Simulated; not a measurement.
# Simulated STM of Nb(110)-(2x2)-Na surface alloy, part 2 of 2

Aim: Tersoff-Hamann images and vacuum spectra of Nb(110)-(2x2)-Na surface alloy.

Plane-wave DFT, PBEsol, built-in PAW (the session's first sound run).

So far, work function, upper face (eV): step 2 (relaxing the slab) 3.21; step 3 (images and spectra) 3.20.

**4. Another functional: hamiltonian.xc = "lda"**

This step: plane-wave DFT, LDA, built-in PAW; Tersoff-Hamann images, but for the change named below.

The geometry is kept and the functional is LDA; other changes against the main runs: but for the change named below files.

File input.yaml:

```yaml
crystal:
  lattice:
    - [5.715767665, 0.0, 0.0]
    - [1.9052558883, 5.3888774341, 0.0]
    - [0.0, 0.0, 24.3323571337]
  atoms:
    - { symbol: Nb, position: [0.0, 0.0, 0.3493290828] }
    - { symbol: Nb, position: [0.0, 0.5, 0.3493290828] }
    - { symbol: Nb, position: [0.5, 0.0, 0.3493290828] }
    - { symbol: Nb, position: [0.5, 0.5, 0.3493290828] }
    - { symbol: Nb, position: [0.25, 0.25, 0.4452282333] }
    - { symbol: Nb, position: [0.25, 0.75, 0.4452282333] }
    - { symbol: Nb, position: [0.75, 0.25, 0.4452282333] }
    - { symbol: Nb, position: [0.75, 0.75, 0.4452282333] }
    - { symbol: Nb, position: [0.0029329854, 0.0029329854, 0.5372139798] }
    - { symbol: Nb, position: [-0.0006805325, 0.5006805325, 0.5433845635] }
    - { symbol: Nb, position: [0.5006805325, -0.0006805325, 0.5433845635] }
    - { symbol: Nb, position: [0.4970670146, 0.4970670146, 0.5372139798] }
    - { symbol: Nb, position: [0.25, 0.25, 0.629859262] }
    - { symbol: Nb, position: [0.25, 0.75, 0.6219489546] }
    - { symbol: Nb, position: [0.75, 0.25, 0.6219489546] }
    - { symbol: Na, position: [0.75, 0.75, 0.689129058] }
kpoints:
  mp_grid: { grid: [12, 12, 1] }
hamiltonian:
  xc: lda
scf:
  occupations: { method: fermi_dirac, width: 0.05 }
  convergence: { dr2_threshold: 1.0e-09 }
  n_extra_bands: 31
efield:
  axis: 3
  dipole_correction: true
  ramp_position: 0.97
  ramp_width: 0.06
output:
  band_densities: [{ e_range: [-0.5, 0] }, { e_range: [0, 0.5] }]
  write_potential: true
  write_density: true
  volumetric_format: npy
```

The run is started by

```bash
> dft run input.yaml --threads 4 --pin off --max-ram 12288MiB --backend cpu --events-out ev --progress --plain --runs-dir out
```

Wall time 1.9 min (4 threads of Intel Xeon Platinum 8488C (Sapphire Rapids), shared host); peak memory 5.2 GiB; 7.6 min of CPU time.

Numbers from this step:

```
energy at zero smearing        : -68095.3528 eV
work function, upper face      : 3.348 eV
work function, lower face      : 4.798 eV
dipole along the normal        : 0.2468 e·Å
decay constant at -0.5 V       : 0.9888 Å⁻¹
decay constant at +0.5 V       : 0.9398 Å⁻¹
step between the vacuum levels : -1.450 eV
```

Tip height over the top atom over a1 and a2. Constant current at the density 3.516e-05 e/Å^3, sample bias -0.5 V.

Values in Å, 12 rows by 16 columns, each cell a mean:
```
3.50 3.48 3.47 3.46 3.46 3.48 3.49 3.51 3.54 3.55 3.56 3.57 3.56 3.55 3.54 3.52
3.52 3.50 3.48 3.47 3.47 3.48 3.50 3.52 3.55 3.56 3.58 3.58 3.58 3.58 3.56 3.54
3.53 3.51 3.49 3.47 3.47 3.48 3.50 3.52 3.54 3.57 3.58 3.59 3.59 3.59 3.58 3.56
3.54 3.52 3.49 3.48 3.47 3.47 3.49 3.51 3.53 3.55 3.57 3.58 3.59 3.59 3.58 3.56
3.53 3.51 3.49 3.48 3.46 3.46 3.47 3.49 3.51 3.53 3.55 3.57 3.57 3.57 3.57 3.56
3.52 3.50 3.49 3.47 3.46 3.46 3.46 3.47 3.49 3.51 3.53 3.54 3.55 3.55 3.55 3.54
3.50 3.49 3.47 3.46 3.45 3.45 3.45 3.46 3.47 3.48 3.49 3.50 3.51 3.52 3.51 3.51
3.48 3.47 3.46 3.45 3.44 3.44 3.44 3.45 3.46 3.47 3.47 3.48 3.49 3.49 3.49 3.48
3.46 3.45 3.45 3.44 3.44 3.44 3.44 3.45 3.46 3.46 3.47 3.47 3.47 3.47 3.47 3.47
3.45 3.45 3.44 3.44 3.44 3.45 3.45 3.46 3.47 3.48 3.48 3.48 3.48 3.47 3.47 3.46
3.46 3.45 3.44 3.44 3.45 3.46 3.47 3.48 3.49 3.50 3.50 3.50 3.50 3.49 3.48 3.47
3.48 3.46 3.45 3.45 3.46 3.47 3.48 3.50 3.52 3.53 3.53 3.54 3.53 3.52 3.51 3.49
```
Columns: a1 from 0 to 0.95; rows upwards: a2 from 0 to 0.95.

Tip height over the top atom over a1 and a2. Constant current at the density 4.904e-05 e/Å^3, sample bias +0.5 V.

Values in Å, 12 rows by 16 columns, each cell a mean:
```
3.53 3.52 3.50 3.49 3.48 3.48 3.48 3.49 3.50 3.52 3.53 3.54 3.55 3.55 3.55 3.54
3.54 3.53 3.51 3.50 3.50 3.50 3.50 3.51 3.52 3.53 3.54 3.55 3.56 3.56 3.56 3.55
3.54 3.53 3.52 3.51 3.51 3.51 3.52 3.53 3.54 3.55 3.55 3.56 3.56 3.56 3.56 3.55
3.53 3.52 3.51 3.50 3.50 3.51 3.52 3.53 3.54 3.55 3.56 3.56 3.56 3.55 3.55 3.54
3.51 3.50 3.49 3.49 3.49 3.50 3.51 3.52 3.54 3.55 3.55 3.56 3.55 3.54 3.53 3.52
3.49 3.47 3.47 3.46 3.47 3.48 3.49 3.51 3.53 3.54 3.54 3.55 3.54 3.53 3.52 3.50
3.47 3.45 3.44 3.43 3.44 3.45 3.46 3.48 3.50 3.52 3.53 3.53 3.53 3.52 3.50 3.49
3.45 3.44 3.42 3.41 3.41 3.42 3.44 3.46 3.48 3.50 3.51 3.51 3.51 3.51 3.49 3.48
3.45 3.43 3.42 3.40 3.40 3.41 3.42 3.44 3.47 3.48 3.50 3.50 3.51 3.50 3.49 3.48
3.47 3.45 3.43 3.41 3.41 3.41 3.42 3.44 3.46 3.48 3.49 3.50 3.51 3.51 3.50 3.49
3.49 3.47 3.45 3.44 3.43 3.42 3.43 3.45 3.47 3.48 3.50 3.51 3.52 3.52 3.52 3.51
3.51 3.49 3.48 3.46 3.45 3.45 3.45 3.46 3.48 3.50 3.51 3.53 3.54 3.54 3.54 3.53
```
Columns: a1 from 0 to 0.95; rows upwards: a2 from 0 to 0.95.

The work function comes to 3.35 eV, +0.15 eV from the first level.

**5. Another functional: hamiltonian.xc = "r2scan"**

This step: plane-wave DFT, r2SCAN, built-in PAW; Tersoff-Hamann images, but for the change named below.

The geometry is kept and the functional is r2SCAN; other changes against the main runs: but for the change named below files and cutoff 420 → 500.

input.yaml: that of step 4 with these lines changed.

```diff
@@ -25,3 +25,3 @@
 hamiltonian:
-  xc: lda
+  xc: r2scan
 scf:
```

The job ended after 3.3 min (4 threads; peak memory 7.7 GiB).

This step gave:

```
energy at zero smearing        : -69933.8656 eV
work function, upper face      : 3.175 eV
work function, lower face      : 4.648 eV
dipole along the normal        : 0.2507 e·Å
decay constant at -0.5 V       : 0.9834 Å⁻¹
decay constant at +0.5 V       : 0.9324 Å⁻¹
step between the vacuum levels : -1.473 eV
```

Tip height over the top atom over a1 and a2. Constant current at the density 3.387e-05 e/Å^3, sample bias -0.5 V.

Ten even steps from '0' (3.45 Å) to '9' (3.56 Å):
```
54322222344567777777665
55432223345677888888776
65433223445678889998876
65443333456678899999887
76543333456778999999987
76543333456778999999987
76543333455778999999987
76543333445678899999887
76543323345677889998887
65443222344567788888877
65432222234556777777776
54332212223455667776665
44322111122344555666554
33211101112234445555444
32110000011223344444433
22100000011222333333332
21100000001122233333222
21100000011222333333222
21100000012223333333322
22110000112334444444332
32211111123344555554443
43221112234455666665554
44322222334566777776655
```
Columns: a1 from 0 to 0.978; rows upwards: a2 from 0 to 0.978.

Tip height over the top atom over a1 and a2. Constant current at the density 4.599e-05 e/Å^3, sample bias +0.5 V.

Ten even steps from '0' (3.438 Å) to '9' (3.536 Å):
```
99877654433344556789999
99987765544444456678999
99998776655544455677899
99998877766655555567789
88988888777665555556778
78888888888776555555667
67788888888887665555566
66677888999988766555555
55666778899998876555445
44555677899999887655444
33444567789999988765444
33333456778999998766543
32222234578899998876543
32111123457789998876543
32110012345778898877654
42100001234677888887654
43210000123567788887765
54310000012456788888776
65421000012345678888877
76532110112345678889987
87654321112345667899998
98765432222334567889999
99876544333334566789999
```
Columns: a1 from 0 to 0.978; rows upwards: a2 from 0 to 0.978.

The work function comes to 3.18 eV, -0.02 eV from the first level.

**6. Varying the input**

This step: plane-wave DFT, PBEsol, built-in PAW; Tersoff-Hamann images.

A run with a changed input: it repeats the earlier run that gave the images with kpoints.mp_grid.grid from [12, 12, 1] to [3, 3, 1]; its output block differs too.

input.yaml: that of step 5 with these lines changed.

```diff
@@ -23,5 +23,5 @@
 kpoints:
-  mp_grid: { grid: [12, 12, 1] }
+  mp_grid: { grid: [3, 3, 1] }
 hamiltonian:
-  xc: r2scan
+  xc: pbesol
 scf:
```

Wall time 11 s (4 threads); peak memory 2 GiB.

| quantity | this run | earlier run | difference |
| --- | --- | --- | --- |
| work function, upper face (eV) | 3.147 | 3.200 | -0.053 |
| work function, lower face (eV) | 4.622 | 4.652 | -0.030 |
| dipole along the normal (e·Å) | 0.2511 | 0.2472 | 0.0038 |
| decay constant at -0.5 V (Å⁻¹) | 0.9759 | 0.9658 | 0.010 |
| corrugation at -0.5 V, setpoint from 3.5 Å (Å) | 0.3020 | 0.1401 | 0.16 |
| decay constant at +0.5 V (Å⁻¹) | 0.9590 | 0.9152 | 0.044 |
| corrugation at +0.5 V, setpoint from 3.5 Å (Å) | 0.1500 | 0.1323 | 0.018 |

What moves beyond 0.01 in its unit (for the dipole 0.5 % and 5e-5 e·Å, for corrugations under 0.1 Å a tenth of their size): corrugation at -0.5 V, setpoint from 3.5 Å (+0.162 Å), work function, upper face (-0.0526 eV), decay constant at +0.5 V (+0.0438 Å⁻¹), dipole along the normal (+0.00383 e·Å) and work function, lower face (-0.0301 eV), among others.

The change shows in the results, which are not taken further.

**7. The same run with other settings**

Another changed input: it repeats the earlier run that gave the images with scf.mixing.algorithm to msr1, scf.mixing.beta to 0.2 and accuracy to high; its output block differs too.

input.yaml: that of step 6 with these lines changed.

```diff
@@ -23,3 +23,3 @@
 kpoints:
-  mp_grid: { grid: [3, 3, 1] }
+  mp_grid: { grid: [12, 12, 1] }
 hamiltonian:
@@ -30,2 +30,3 @@
   n_extra_bands: 31
+  mixing: { algorithm: msr1, beta: 0.2 }
 efield:
@@ -40 +41,2 @@
   volumetric_format: npy
+accuracy: high
```

It took 1.8 min on 4 threads; peak memory 5.4 GiB; 7.2 min of CPU time.

Numbers from this step:

```
energy at zero smearing        : -68897.9622 eV
work function, upper face      : 3.199 eV
work function, lower face      : 4.652 eV
dipole along the normal        : 0.2472 e·Å
decay constant at -0.5 V       : 0.9659 Å⁻¹
decay constant at +0.5 V       : 0.9153 Å⁻¹
step between the vacuum levels : -1.452 eV
```

Tip height over the top atom over a1 and a2. Constant current at the density 3.470e-05 e/Å^3, sample bias -0.5 V.

Ten even steps from '_' (3.44 Å) to '@' (3.58 Å):
```
----::........::::--==++****########****++====
==--::::......::--==++++**####%%%%%%####**++==
++==--::::..::::--==++**####%%%%%%%%%%%%##**++
++==--::::::::::--==++**##%%%%@@@@@@@@%%%%##**
**++==--::::::::--==++**##%%@@@@@@@@@@@@%%##**
**++==--::::::::--==++**##%%@@@@@@@@@@@@%%%%##
**++==--::::::::----==**##%%%%@@@@@@@@@@%%%%##
**++==--::::::::::--==++**##%%%%@@@@@@@@%%%%##
**++==--::::::::::--==++****##%%%%@@@@%%%%####
**++==--::::....::::--==++****##%%%%%%%%####**
++====--::........::----==++****##########****
++==--::::..........::----==++++**********++++
==----::....______....::----======++++++++++==
--::::....__________....::::------==========--
::::....______________....::::::------------::
::....________________......::::::::::::::::::
....__________________......::::::::::::::....
..__________________......::::::::::::::......
..________________....::::::::::::::::::::....
....____________....::::--------------::::::..
::....________....::----==============----::::
::::....____....::::--====++++++++++++====----
--::::........::::--==++++************++++==--
```
Columns: a1 from 0 to 0.978; rows upwards: a2 from 0 to 0.978.

Tip height over the top atom over a1 and a2. Constant current at the density 4.785e-05 e/Å^3, sample bias +0.5 V.

Ten even steps from '_' (3.41 Å) to '@' (3.54 Å):
```
@@%%##**++++==========++++**####%%@@@@@@@@@@@@
@@%%%%##****++++++++++++****##%%%%@@@@@@@@@@@@
@@@@%%####**************######%%%%@@@@@@@@@@@@
@@@@%%%%######****########%%%%%%%%@@@@@@@@@@@@
@@@@%%%%%%############%%%%%%%%%%@@@@@@@@@@@@@@
%%%%%%%%########%%%%%%%%%%@@@@@@@@@@@@@@@@@@@@
%%%%##########%%%%%%%%@@@@@@@@@@@@@@@@%%%%%%%%
################%%%%@@@@@@@@@@@@@@@@%%%%%%%%##
##************####%%@@@@@@@@@@@@@@@@%%%%######
**++++++++++****##%%%%@@@@@@@@@@@@@@%%%%##****
++++========++++**##%%@@@@@@@@@@@@%%%%####**++
====--------====++**##%%@@@@@@@@@@%%%%##**++++
==--::::::::----==++**##%%%%@@@@%%%%####**++==
----::......::::--==++**##%%%%%%%%%%####**++==
--::....____....::--==++**####%%%%%%##****++==
--::..__________..::--==++**####%%####****++==
==::....________..::--==++****##########**++==
==--::..__________..::--==++**##########****++
++==--::..________..::--==++**######%%####**++
**++==--::....__....::--==++**####%%%%%%####**
##**++==--::......::::--==++**####%%%%%%%%%%##
%%##**++==--::::::----==++++**##%%%%@@@@@@%%%%
%%%%##**++====------====++**####%%%%@@@@@@@@@@
```
Columns: a1 from 0 to 0.978; rows upwards: a2 from 0 to 0.978.

| quantity | this run | earlier run | difference |
| --- | --- | --- | --- |
| work function, upper face (eV) | 3.199 | 3.200 | -4.3e-5 |
| work function, lower face (eV) | 4.652 | 4.652 | -1.8e-5 |
| dipole along the normal (e·Å) | 0.2472 | 0.2472 | 4.7e-6 |
| decay constant at -0.5 V (Å⁻¹) | 0.9659 | 0.9658 | 1.2e-4 |
| corrugation at -0.5 V, setpoint from 3.5 Å (Å) | 0.1414 | 0.1401 | 0.0012 |
| decay constant at +0.5 V (Å⁻¹) | 0.9153 | 0.9152 | 1.5e-4 |
| corrugation at +0.5 V, setpoint from 3.5 Å (Å) | 0.1323 | 0.1323 | -1.5e-5 |

Nothing in the table moves by 0.01 in its unit (for the dipole 0.5 % and 5e-5 e·Å).

**8. Outcome**

```yaml
work_function: 3.20 eV
filled_states_sample_bias_minus_0p1_v_setpoint_the_mean_density_at_3p5_a: corrugation 0.33 Å, highest over Na
filled_states_sample_bias_minus_0p5_v_setpoint_the_mean_density_at_3p5_a: corrugation 0.14 Å, highest over Na
filled_states_sample_bias_minus_1_v_setpoint_the_mean_density_at_3p5_a: corrugation 0.11 Å, highest over Na
empty_states_sample_bias_plus_0p1_v_setpoint_the_mean_density_at_3p5_a: corrugation 0.29 Å, highest 1.4 Å off the nearest upper atom (Na)
empty_states_sample_bias_plus_0p5_v_setpoint_the_mean_density_at_3p5_a: corrugation 0.13 Å, highest 1.4 Å off the nearest upper atom (Na)
empty_states_sample_bias_plus_1_v_setpoint_the_mean_density_at_3p5_a: corrugation 0.14 Å, highest over Na
```

In words: The bright spots lie over Na in the filled states and over a site between the upper atoms or, by bias and height, over Na in the empty states, with corrugations from 0.11 to 0.33 Å. Between 3 and 5 Å the density falls as exp(−2κz) with κ from 0.86 to 0.98 Å⁻¹, so the current drops by a factor of 5.6 to 7.2 per ångström. Windows of 0.1 eV or less hold few states of the mesh, so their images are sensitive to sampling. The Tersoff-Hamann model takes an s-wave tip and leaves out forces between tip and sample. The in-plane cell was held at the value typed in, not relaxed. Spin-orbit coupling is left out.

[Logs are printed without paths, hosts, clocks, repeated set-up lines and the standing remarks that a program may print on its own settings, such as how far it seeks lower states.]

[Hosts, paths, dates, database ids (printed as entryN), source tags and the programs' standing remarks are cut or masked in the printed files.]
